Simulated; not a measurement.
# Calculated records

```xyz
13
Lattice="4.421 0.000 0.000 2.211 3.829 0.000 0.000 0.000 24.778" Properties=species:S:1:pos:R:3 subject="Simulated STM of Cu(111)-(√3×√3)R30°-C, hcp site" method="plane-wave DFT, PBE, built-in PAW; Tersoff-Hamann images (and 3 further levels or steps)" program="unnamed code" settings_of_one_run="cutoff 420 eV, 18×18×1 k-mesh, Fermi-Dirac occupations, smearing width 0.05 eV, surface Cu(111)-(√3×√3)R30°-C, hcp site, biases (-0.1, -0.5, -1, 0.1, 0.5, 1) V, heights (3, 5) Å, PAW set soft 2" cost="6 runs, 12 min in all on 4 threads of Arm Neoverse V1, shared host (the runs of this entry)" notes="The program’s warnings: xc potential rough in thin density. Windows of 0.1 eV or less hold few states of the mesh, so their images are sensitive to sampling. The in-plane cell was held at the value typed in, not relaxed." work_function="5.50 eV" filled_states_sample_bias_minus_0p1_v_setpoint_the_mean_density_at_3_a="corrugation 0.83 Å, highest over C" filled_states_sample_bias_minus_0p1_v_setpoint_the_mean_density_at_5_a="corrugation 0.58 Å, highest over C" filled_states_sample_bias_minus_0p5_v_setpoint_the_mean_density_at_3_a="corrugation 0.67 Å, highest over C" filled_states_sample_bias_minus_0p5_v_setpoint_the_mean_density_at_5_a="corrugation 0.37 Å, highest over C" filled_states_sample_bias_minus_1_v_setpoint_the_mean_density_at_3_a="corrugation 0.56 Å, highest over C" filled_states_sample_bias_minus_1_v_setpoint_the_mean_density_at_5_a="corrugation 0.30 Å, highest over C" empty_states_sample_bias_plus_0p1_v_setpoint_the_mean_density_at_3_a="corrugation 0.47 Å, highest over C" empty_states_sample_bias_plus_0p1_v_setpoint_the_mean_density_at_5_a="corrugation 0.13 Å, highest over C" empty_states_sample_bias_plus_0p5_v_setpoint_the_mean_density_at_3_a="corrugation 0.59 Å, highest over C" empty_states_sample_bias_plus_0p5_v_setpoint_the_mean_density_at_5_a="corrugation 0.23 Å, highest over C" empty_states_sample_bias_plus_1_v_setpoint_the_mean_density_at_3_a="corrugation 0.66 Å, highest over C" empty_states_sample_bias_plus_1_v_setpoint_the_mean_density_at_5_a="corrugation 0.34 Å, highest over C"
Cu    0.000    0.000    8.500
Cu    2.211    1.276    8.500
Cu    4.421    2.553    8.500
Cu    1.474    2.553   10.584
Cu    1.474    0.000   10.584
Cu    3.684    1.276   10.584
Cu    0.737    1.276   12.658
Cu    2.948    2.553   12.658
Cu    2.948    0.000   12.725
Cu    0.188    0.000   14.845
Cu    2.117    1.439   14.845
Cu    4.327    2.390   14.845
C     5.158    3.829   15.590
```

[Logs are printed without paths, hosts, clocks, repeated set-up lines and the standing remarks that a program may print on its own settings, such as how far it seeks lower states.]

[Hosts, paths, dates, database ids (printed as entryN), source tags and the programs' standing remarks are cut or masked in the printed files.]
